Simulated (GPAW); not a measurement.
## MnZn (Pm-3m): the Zn K absorption edge

Aim: the near-edge shape at the Zn K edge of MnZn (Pm-3m), and what the core hole does to it.

Calculated with GPAW 26.7.0; X-ray absorption from dipole matrix elements to empty bands, plane-wave PAW LDA.

### Step 1. Set-up

Symmetry: Pm-3m, No. 221, cubic system. The conventional cell has a = 3.070 Å, b = 3.070 Å, c = 3.070 Å, α = 90.00°, β = 90.00°, γ = 90.00°. Nearest to Zn lie 8 Mn at 2.66 Å. Mn has 8 Zn at 2.66 Å nearest. Farther neighbours are not listed.

As a file:

```cif
data_structure
_symmetry_space_group_name_H-M 'Pm-3m'
_symmetry_Int_Tables_number 221
_cell_length_a 3.0700
_cell_length_b 3.0700
_cell_length_c 3.0700
_cell_angle_alpha 90.000
_cell_angle_beta 90.000
_cell_angle_gamma 90.000
_cell_volume 28.93
loop_
_atom_site_label
_atom_site_type_symbol
_atom_site_symmetry_multiplicity
_atom_site_Wyckoff_symbol
_atom_site_fract_x
_atom_site_fract_y
_atom_site_fract_z
_atom_site_occupancy
Zn1 Zn 1 b 0.50000 0.50000 0.50000 1
Mn1 Mn 1 a 0.00000 0.00000 0.00000 1
```

### Step 2. The field without a hole

The ground state comes first: it tells whether the system has a gap, which decides how the excited electron is treated.

File scf.py:

```python
import numpy as np
from ase import Atoms
from ase.parallel import parprint, paropen
from gpaw import GPAW, PW, FermiDirac, Mixer, MixerDif, setup_paths
from gpaw.test import gen
setup_paths.insert(0, '.')
gen('Zn', name='nch1s', xcname='LDA', corehole=(1, 0, 0), write_xml=True)
from gpaw.mpi import world
world.barrier()

atoms = Atoms('ZnMn',
    cell=[[3.07, 0, 0],
     [0, 3.07, 0],
     [0, 0, 3.07]],
    scaled_positions=[[0.5, 0.5, 0.5],
     [0, 0, 0]],
    magmoms=[0.0, 4.0],
    pbc=True)
atoms.calc = calc = GPAW(legacy_gpaw=True, mode=PW(430), xc='LDA', setups={0: 'nch1s'},
    kpts={'size': (8, 8, 8), 'gamma': True}, occupations=FermiDirac(0.05),
    charge=0, mixer=MixerDif(0.05, 8, 50), maxiter=150,
    convergence={'density': 0.0001}, txt='scf.txt')
energy = atoms.get_potential_energy() + calc.get_reference_energy()
ef = calc.get_fermi_level()
out = dict(energy=energy, fermi=ef, forces=atoms.get_forces().tolist(), magmoms=atoms.get_magnetic_moments().tolist())
parprint(f'all-electron energy {energy:.4f} eV, Fermi level {ef:.4f} eV')
ev = np.array([[calc.get_eigenvalues(k, s) for k in range(len(calc.get_ibz_k_points()))] for s in range(calc.get_number_of_spins())])
out['homo'], out['lumo'], out['counts'] = ev[ev < ef].max(), ev[ev > ef].min(), sorted(set((ev < ef).sum((0, 2)).tolist()))
out['filled'] = (ev[:, 0] < ef).sum(1).tolist()
import json
with paropen('out.json', 'w') as f:
    json.dump(out, f)
```

On the command line:

```console
$ OMP_NUM_THREADS=1 mpirun -n 4 gpaw python scf.py
```

Numbers of over 12 decimals in the logs are rounded to 6 here.

The log of the run:

```text
Input parameters:
  convergence: {density: 0.0001}
  kpts: {gamma: True,
         size: (8, 8, 8)}
  maxiter: 150
  mixer: {backend: pulay,
          beta: 0.05,
          method: difference,
          nmaxold: 8,
          weight: 50}
  mode: {ecut: 430.0,
         name: pw}
  occupations: {fixmagmom: False,
                name: fermi-dirac,
                width: 0.05}
  setups: {0: nch1s}

Initialize ...

[... PAW data sets ...]

Reference energy: -80243.373678  # eV

Spin-polarized calculation.
Initial magnetic moment: 4.000000

[... convergence settings ...]
Symmetries present (total): 48
  [... symmetry matrices ...]

512 k-points: 8 x 8 x 8 Monkhorst-Pack grid + [1/16,1/16,1/16]
35 k-points in the irreducible part of the Brillouin zone
       k-points in crystal coordinates                weights
   0:     0.00000000    0.00000000    0.00000000          1/512
   1:     0.12500000    0.00000000    0.00000000          6/512
   2:     0.12500000    0.12500000    0.00000000         12/512
   3:     0.12500000    0.12500000    0.12500000          8/512
   4:     0.25000000    0.00000000    0.00000000          6/512
   5:     0.25000000    0.12500000    0.00000000         24/512
   6:     0.25000000    0.12500000    0.12500000         24/512
   7:     0.25000000    0.25000000    0.00000000         12/512
   8:     0.25000000    0.25000000    0.12500000         24/512
   9:     0.25000000    0.25000000    0.25000000          8/512
          ...
  34:     0.50000000    0.50000000    0.50000000          1/512

Wave functions: Plane wave expansion
  Cutoff energy: 430.000 eV
  Number of coefficients (min, max): 572, 624
  Pulay-stress correction: 0.000000 eV/Ang^3 (de/decut=0.000000)
  Using FFTW library
  Wavefunction extrapolation:
    Improved wavefunction reuse through dual PAW basis

Occupation numbers: Fermi-Dirac:
  width: 0.0500  # eV

Eigensolver
   Davidson(niter=2)

Densities:
  Coarse grid: 15*15*15 grid
  Fine grid: 30*30*30 grid
  Total Charge: 0.000000

Density mixing:
  Method: difference
  Backend: pulay
  Linear mixing parameter: 0.05
  old densities: 8
  Width of damping distribution: 1.1
  Damping of long wavelength oscillations: 50

[... Hamiltonian set-up ...]
Number of atoms: 2
Number of atomic orbitals: 22
Number of bands in calculation: 22
Number of valence electrons: 27
Bands to converge: occupied

... initialized

Initializing position-dependent things.

Density initialized from atomic densities
Creating initial wave functions:
  22 bands from LCAO basis set

Positions:
   0 Zn     1.535000    1.535000    1.535000    ( 0.0000,  0.0000,  0.0000)
   1 Mn     0.000000    0.000000    0.000000    ( 0.0000,  0.0000,  4.0000)

Unit cell:
           periodic     x           y           z      points  spacing
  1. axis:    yes    3.070000    0.000000    0.000000    15     0.2047
  2. axis:    yes    0.000000    3.070000    0.000000    15     0.2047
  3. axis:    yes    0.000000    0.000000    3.070000    15     0.2047

  Lengths:   3.070000   3.070000   3.070000
  Angles:   90.000000  90.000000  90.000000

Effective grid spacing dv^(1/3) = 0.2047

iter:   1   -12.487386                   +4.0049
iter:   2   -12.430591   -0.89  -1.76    +3.4889
iter:   3   -12.182376   -1.77  -1.74    +3.1298
iter:   4   -12.580342   -1.17  -1.75    +3.1321
iter:   5   -12.273192   -2.10  -1.87    +3.1826
iter:   6   -12.262633   -3.09  -2.31    +2.9247
iter:   7   -12.516653   -2.09  -2.31    +3.0243
iter:   8   -12.085509   -1.60  -1.67    +2.7905
iter:   9   -12.072198   -2.45  -2.52    +3.3534
iter:  10   -12.120710   -3.18  -2.73    +3.0601
iter:  11   -12.125072   -3.36  -2.98    +3.0459
iter:  12   -12.127556c  -4.08  -2.67    +3.0460
iter:  13   -12.135088c  -4.23  -2.58    +3.0485
iter:  14   -12.133406c  -4.92  -2.36    +3.0467
iter:  15   -12.127457c  -4.80  -2.35    +3.0405
iter:  16   -12.127473c  -6.20  -2.46    +3.0408
iter:  17   -12.131695c  -5.46  -2.46    +3.0413
iter:  18   -12.120040c  -3.81  -2.33    +3.0408
[...]
iter:  20   -12.120050c  -5.87  -4.13c   +3.0490
[...]
iter:  24   -12.120254c  -7.17  -4.14c   +3.0831
iter:  25   -12.120255c  -6.66  -3.96    +3.0812
iter:  26   -12.120260c  -6.22  -4.31c   +3.0750
iter:  27   -12.120260c  -6.24  -3.99    +3.0796
iter:  28   -12.120255c  -7.24  -3.99    +3.0818
iter:  29   -12.120254c  -7.94c -4.10c   +3.0813

Converged after 29 iterations.

Dipole moment: (0.000000, 0.000000, 0.000000) |e|*Ang

Total magnetic moment: (0.000000, 0.000000, 3.081337)
Local magnetic moments:
   0 Zn ( 0.000000,  0.000000, -0.072424)
   1 Mn ( 0.000000,  0.000000,  2.993873)

Energy contributions relative to reference atoms: (reference = -80243.373678)

Kinetic:         -5.278120
Potential:       +6.955483
External:        +0.000000
XC:             -13.935983
Entropy (-ST):   -0.010604
Local:           +0.143668
SIC:             +0.000000
--------------------------
Free energy:    -12.125556
Extrapolated:   -12.120254

Spin contamination: 0.117873 electrons
Showing only first 2 kpts
                      Up                     Down
 Kpt  Band  Eigenvalues  Occupancy  Eigenvalues  Occupancy
  0    11      4.28520    1.00000      6.42122    0.99715
  0    12      5.60462    1.00000      8.43590    0.00000
  0    13      5.60462    1.00000      8.43590    0.00000
  0    14      5.60462    1.00000      8.43590    0.00000

  1    11      4.30792    1.00000      6.43192    0.99648
  1    12      5.46227    1.00000      8.20928    0.00000
  1    13      5.46227    1.00000      8.20928    0.00000
  1    14      5.59583    1.00000      8.43134    0.00000

Fermi level: 6.71417

No gap
No difference between direct/indirect transitions

Forces in eV/Ang:
  0 Zn    0.00000   -0.00000    0.00000
  1 Mn    0.00000    0.00000    0.00000
Scalar-relativistic atomic LDA calculation for Zn (Zinc, Z=30)
Core hole in 1s state (1s occupation: 2.0)
600 radial gridpoints.
|------------------------------------------------|
|------------------------------------------------|
[... the atom generator's iteration count ...]

Energy contributions:
-------------------------
Kinetic:    +1820.136505
XC:           -68.759408
Potential:  -3544.299429
-------------------------
Total:      -1792.922333

state      eigenvalue         ekin         rmax
-----------------------------------------------
1s^2.0 :  -349.206168   449.580746        0.033
2s^2.0 :   -42.473795    85.129008        0.190
2p^6.0 :   -36.877768    83.147768        0.152
3s^2.0 :    -4.724967    18.930386        0.589
3p^6.0 :    -3.060180    16.736648        0.592
3d^10.0:    -0.383140    11.061255        0.564
4s^2.0 :    -0.228494     1.468588        2.078
4p^0.0 :    -0.045217     0.573191        3.031
-----------------------------------------------
(units: Bohr and Hartree)

Generating PAW setup
Kinetic energy of the core from tauc = 1724.019189
Cutoffs:
rc(s)=2.430
rc(p)=2.400
rc(d)=2.230
rc(vbar)=2.260
rc(comp)=2.200
rc(nct)=2.430

Kinetic energy of the core states: 1706.586777
Charge: 0.0
Core electrons: 18.0
Valence electrons: 12.0
Pseudo-core charge: 0.107007
Shape function alpha=2.066
Pseudo-electron charge 3.914685
state    eigenvalue         norm
--------------------------------
4s(2) :    -0.228494     1.130383
*s    :     0.771506
4p(0) :    -0.045217     1.008310
*p    :     0.954783
3d(10):    -0.383140     0.154691
*d    :     0.616860
--------------------------------

Diagonalizing with gridspacing h=0.050

state   all-electron     PAW
-------------------------------
4s:      -0.228494    -0.228671
4p:      -0.045217    -0.045275
3d:      -0.383140    -0.383726
*f:                    0.072913
-------------------------------
all-electron energy -80255.4939 eV, Fermi level 6.7142 eV
```

Elapsed: 10 s, on 4 MPI ranks of Arm Neoverse V2, shared host; peak memory 0.19 GiB.

The mesh shows no gap, so the system is treated as a metal and the core electron is put at the Fermi level (neutral cell).

Site moments (μB): -0.07, 2.99.

### Step 3. Spectrum without a core hole, Zn atom 1

This cheap baseline ignores the attraction of the hole: it shows the absorber's empty states as they are in the ground state. The data set with a hole of occupation 0 only carries the core orbital.

The absorber has 8 Mn at 2.66 Å and 6 Zn at 3.07 Å (cube and octahedron, as in bcc, site symmetry m-3m).

File xas.py:

```python
import numpy as np
from ase import Atoms
from ase.parallel import parprint, paropen
from gpaw import GPAW, PW, FermiDirac, Mixer, MixerDif, setup_paths
from gpaw.test import gen
setup_paths.insert(0, '.')
gen('Zn', name='nch1s', xcname='LDA', corehole=(1, 0, 0), write_xml=True)
from gpaw.mpi import world
world.barrier()

atoms = Atoms('ZnMn',
    cell=[[3.07, 0, 0],
     [0, 3.07, 0],
     [0, 0, 3.07]],
    scaled_positions=[[0.5, 0.5, 0.5],
     [0, 0, 0]],
    magmoms=[0.0, 4.0],
    pbc=True)
atoms.calc = calc = GPAW(legacy_gpaw=True, mode=PW(430), xc='LDA', setups={0: 'nch1s'},
    kpts={'size': (11, 11, 11), 'gamma': True}, occupations=FermiDirac(0.1),
    charge=0, mixer=MixerDif(0.05, 8, 50), maxiter=150,
    convergence={'density': 0.0001}, txt='scf.txt')
energy = atoms.get_potential_energy() + calc.get_reference_energy()
ef = calc.get_fermi_level()
out = dict(energy=energy, fermi=ef, forces=atoms.get_forces().tolist(), magmoms=atoms.get_magnetic_moments().tolist())
parprint(f'all-electron energy {energy:.4f} eV, Fermi level {ef:.4f} eV')
ev = np.array([[calc.get_eigenvalues(k, s) for k in range(len(calc.get_ibz_k_points()))] for s in range(calc.get_number_of_spins())])
out['homo'], out['lumo'], out['counts'] = ev[ev < ef].max(), ev[ev > ef].min(), sorted(set((ev < ef).sum((0, 2)).tolist()))
out['filled'] = (ev[:, 0] < ef).sum(1).tolist()

from ase.units import Ha
from gpaw.xas import dipole_matrix_elements
nb = int(calc.get_number_of_electrons() / 2) + 26
top = nb
nscf = calc.fixed_density(kpts={'size': (6, 6, 6), 'gamma': True},
    convergence={'eigenstates': 1.0}, txt='nscf.txt')
nscf.diagonalize_full_hamiltonian(nbands=nb)
cell = atoms.cell.array
ops = [cell.T @ U.T @ np.linalg.inv(cell.T) for U in nscf.wfs.kd.symmetry.op_scc]
E = np.arange(-25, 34, 0.1)
fwhm = np.interp(E, [4, 25], [1.67, 3.5])
Y, X, zero, highest = 0, 0, 1e9, 1e9
for spin in range(nscf.get_number_of_spins()):
    wfs = nscf.wfs
    A = dipole_matrix_elements(wfs.setups[0])
    eps = np.zeros((wfs.kd.nibzkpts, nb))
    d = np.zeros((3, A.shape[1], wfs.kd.nibzkpts, nb), complex)
    for kpt in wfs.kpt_u:
        if kpt.s == spin and 0 in kpt.P_ani:
            eps[kpt.k] = kpt.eps_n * Ha
            d[:, :, kpt.k] = (kpt.weight * wfs.nspins / 2) ** 0.5 * np.inner(A, kpt.P_ani[0])
    world.sum(eps)
    world.sum(d)
    T = np.einsum('amkn,bmkn->abkn', d, d.conj()).real
    T = sum(np.einsum('ai,ijkn,bj->abkn', R, T, R) for R in ops) / len(ops)
    empty = eps > ef
    zero, highest = min(zero, eps[empty].min()), min(highest, eps[:, top - 1].min())
    lines = [(eps, T, empty)] if spin == 0 else lines + [(eps, T, empty)]
for eps, T, empty in lines:
    f = np.einsum('aakn->akn', T).reshape(3, -1)
    x = eps.ravel() - zero
    w = np.interp(x, E, fwhm) / 2.35482
    g = np.exp(-0.5 * ((E[:, None] - x) / w) ** 2) / (w * (2 * np.pi) ** 0.5)
    Y = Y + (f * empty.ravel()) @ g.T
    X = X + (f * ~empty.ravel()) @ g.T
out.update(E=E.round(2).tolist(), xas=Y.tolist(), xes=X.tolist(), zero=zero, valid=highest - zero, nk=len(eps), nb=nb)
for i in range(0, len(E), 10):
    parprint(f'{E[i]:7.2f}', *(f'{v:10.3e}' for v in Y[:, i]))
import json
with paropen('out.json', 'w') as f:
    json.dump(out, f)
```

On the command line:

```console
$ OMP_NUM_THREADS=1 mpirun -n 4 gpaw python xas.py
```

The log of the run:

```text
Input parameters:
  convergence: {density: 0.0001}
  kpts: {gamma: True,
         size: (11, 11, 11)}
  maxiter: 150
  mixer: {backend: pulay,
          beta: 0.05,
          method: difference,
          nmaxold: 8,
          weight: 50}
  mode: {ecut: 430.0,
         name: pw}
  occupations: {fixmagmom: False,
                name: fermi-dirac,
                width: 0.1}
  setups: {0: nch1s}

Initialize ...

[...]
4s:      -0.228494    -0.228671
4p:      -0.045217    -0.045275
3d:      -0.383140    -0.383726
*f:                    0.072913
-------------------------------
all-electron energy -80255.4877 eV, Fermi level 6.7618 eV
 -25.00 3.293e-254 3.293e-254 3.293e-254
 -24.00 2.040e-244 2.040e-244 2.040e-244
 -23.00 8.134e-235 8.134e-235 8.134e-235
 -22.00 5.442e-218 5.442e-218 5.442e-218
[...]
32.00  3.476e-07  3.476e-07  3.476e-07
  33.00  3.099e-07  3.099e-07  3.099e-07
[key lines of the parts left out:]
Converged after 27 iterations.
Dipole moment: (0.000000, 0.000000, -0.000000) |e|*Ang
Free energy:    -12.137974
Fermi level: 6.76181
```

It took 18 s on 4 MPI ranks; peak memory 0.25 GiB.

The Zn K spectrum, Zn atom 1, no core hole (energy from the lowest empty level; intensity scaled to a mean of 1 over the first 20 eV):

```
E (eV)  intensity
  -2.0       0.00
  -1.5       0.01
  -1.0       0.04
  -0.5       0.13
   0.0       0.27
   0.5       0.40
   1.0       0.45
   1.5       0.40
   2.0       0.35
   2.5       0.36
   3.0       0.42
   3.5       0.51
   4.0       0.61
   4.5       0.68
   5.0       0.74
   5.5       0.83
   6.0       0.97
   6.5       1.12
   7.0       1.27
   7.5       1.37
   8.0       1.43
   8.5       1.44
   9.0       1.41
   9.5       1.33
  10.0       1.25
  10.5       1.24
  11.0       1.30
  11.5       1.37
  12.0       1.34
  12.5       1.21
  13.0       1.04
  13.5       0.93
  14.0       0.93
  14.5       1.08
  15.0       1.32
  15.5       1.53
  16.0       1.62
  16.5       1.53
  17.0       1.30
  17.5       1.04
  18.0       0.83
  18.5       0.74
  19.0       0.74
  19.5       0.81
  20.0       0.89
  20.5       0.96
  21.0       1.01
  21.5       1.04
  22.0       1.05
  22.5       1.06
  23.0       1.06
  23.5       1.06
  24.0       1.05
  24.5       1.03
  25.0       0.99
  25.5       0.96
  26.0       0.94
  26.5       0.94
  27.0       0.98
  27.5       1.05
  28.0       1.14
  28.5       1.24
  29.0       1.33
  29.5       1.40
  30.0       1.42
  30.5       1.40
  31.0       1.34
  31.5       1.25
  32.0       1.17
```

Main maxima below 30 eV (height): 1.0 eV (0.45), 8.4 eV (1.44), 11.6 eV (1.37), 16.0 eV (1.62) and 23.2 eV (1.06). A K edge sees empty p states on the absorber.

The same matrix elements for filled bands give the Zn K emission of Zn atom 1 (ground-state approximation; energy from the lowest empty level, largest value 1):

```
E (eV)  emission
-24.00      0.00
-23.25      0.00
-22.50      0.00
-21.75      0.00
-21.00      0.00
-20.25      0.00
-19.50      0.00
-18.75      0.00
-18.00      0.00
-17.25      0.00
-16.50      0.00
-15.75      0.00
-15.00      0.00
-14.25      0.00
-13.50      0.00
-12.75      0.00
-12.00      0.00
-11.25      0.00
-10.50      0.00
 -9.75      0.00
 -9.00      0.01
 -8.25      0.05
 -7.50      0.10
 -6.75      0.14
 -6.00      0.15
 -5.25      0.20
 -4.50      0.32
 -3.75      0.51
 -3.00      0.76
 -2.25      0.95
 -1.50      0.98
 -0.75      0.75
  0.00      0.35
  0.75      0.08
  1.50      0.01
  2.25      0.00
  3.00      0.00
```

Emission maxima: -1.8 eV (1.00).

### Step 4. Supercell without a hole, the energy reference

The photon energy needs a difference of total energies, so the cell and mesh of the coming hole run are first run without a hole.

Edit scf.py of step 2 so:

```diff
@@ -10,12 +10,28 @@
 
-atoms = Atoms('ZnMn',
-    cell=[[3.07, 0, 0],
-     [0, 3.07, 0],
-     [0, 0, 3.07]],
-    scaled_positions=[[0.5, 0.5, 0.5],
-     [0, 0, 0]],
-    magmoms=[0.0, 4.0],
+atoms = Atoms('Zn9Mn9',
+    cell=[[3.07, 0, 6.14],
+     [-6.14, 3.07, 0],
+     [0, -6.14, 3.07]],
+    scaled_positions=[[0.38888889, 0.94444444, 0.72222222],
+     [0.83333333, 0.16666667, 0.83333333],
+     [0.72222222, 0.61111111, 0.05555556],
+     [0.61111111, 0.05555556, 0.27777778],
+     [0.27777778, 0.38888889, 0.94444444],
+     [0.5, 0.5, 0.5],
+     [0.16666667, 0.83333333, 0.16666667],
+     [0.05555556, 0.27777778, 0.38888889],
+     [0.94444444, 0.72222222, 0.61111111],
+     [0, 0, 0],
+     [0.44444444, 0.22222222, 0.11111111],
+     [0.33333333, 0.66666667, 0.33333333],
+     [0.22222222, 0.11111111, 0.55555556],
+     [0.88888889, 0.44444444, 0.22222222],
+     [0.11111111, 0.55555556, 0.77777778],
+     [0.77777778, 0.88888889, 0.44444444],
+     [0.66666667, 0.33333333, 0.66666667],
+     [0.55555556, 0.77777778, 0.88888889]],
+    magmoms=[0.0, 0.0, 0.0, 0.0, 0.0, 0.0, 0.0, 0.0, 0.0, 4.0, 4.0, 4.0, 4.0, 4.0, 4.0, 4.0, 4.0, 4.0],
     pbc=True)
 atoms.calc = calc = GPAW(legacy_gpaw=True, mode=PW(430), xc='LDA', setups={0: 'nch1s'},
-    kpts={'size': (8, 8, 8), 'gamma': True}, occupations=FermiDirac(0.05),
+    kpts={'size': (3, 3, 3), 'gamma': True}, occupations=FermiDirac(0.1),
     charge=0, mixer=MixerDif(0.05, 8, 50), maxiter=150,
```

On the command line:

```console
$ OMP_NUM_THREADS=1 mpirun -n 4 gpaw python scf.py
```

The log of the run:

```text
Input parameters:
  convergence: {density: 0.0001}
  kpts: {gamma: True,
         size: (3, 3, 3)}
  maxiter: 150
  mixer: {backend: pulay,
          beta: 0.05,
          method: difference,
          nmaxold: 8,
          weight: 50}
  mode: {ecut: 430.0,
         name: pw}
  occupations: {fixmagmom: False,
                name: fermi-dirac,
                width: 0.1}
  setups: {0: nch1s}

Initialize ...

[...]
*s    :     0.771506
4p(0) :    -0.045217     1.008310
*p    :     0.954783
3d(10):    -0.383140     0.154691
*d    :     0.616860
--------------------------------

Diagonalizing with gridspacing h=0.050

state   all-electron     PAW
-------------------------------
4s:      -0.228494    -0.228671
4p:      -0.045217    -0.045275
3d:      -0.383140    -0.383726
*f:                    0.072913
-------------------------------
all-electron energy -722299.4678 eV, Fermi level 6.7677 eV
[key lines of the parts left out:]
Converged after 22 iterations.
Dipole moment: (0.000000, 0.000000, -0.000000) |e|*Ang
Free energy:   -109.312834
Fermi level: 6.76770
```

It took 7 min on 4 MPI ranks; peak memory 0.88 GiB; 28 min of CPU time.

Reference energy: -722299.468 eV with the cores included.

[end of part 1 of 3]

[Banner, clock and machine lines of the logs are left out without a mark of their own.]

[Logs are printed without paths, hosts, clocks, repeated set-up lines and the standing remarks that a program may print on its own settings, such as how far it seeks lower states.]

[Hosts, paths, dates, database ids (printed as entryN), source tags and the programs' standing remarks are cut or masked in the printed files.]

[Lists of maxima count a maximum above −3 eV only where it reaches 4 % of the highest in the window and stands out from its surroundings by 2 % of it (1.5 % where it reaches 55 %); shoulders and weaker maxima are passed over, and of the rest the first, up to two pre-edge ones and the few strongest are named.]
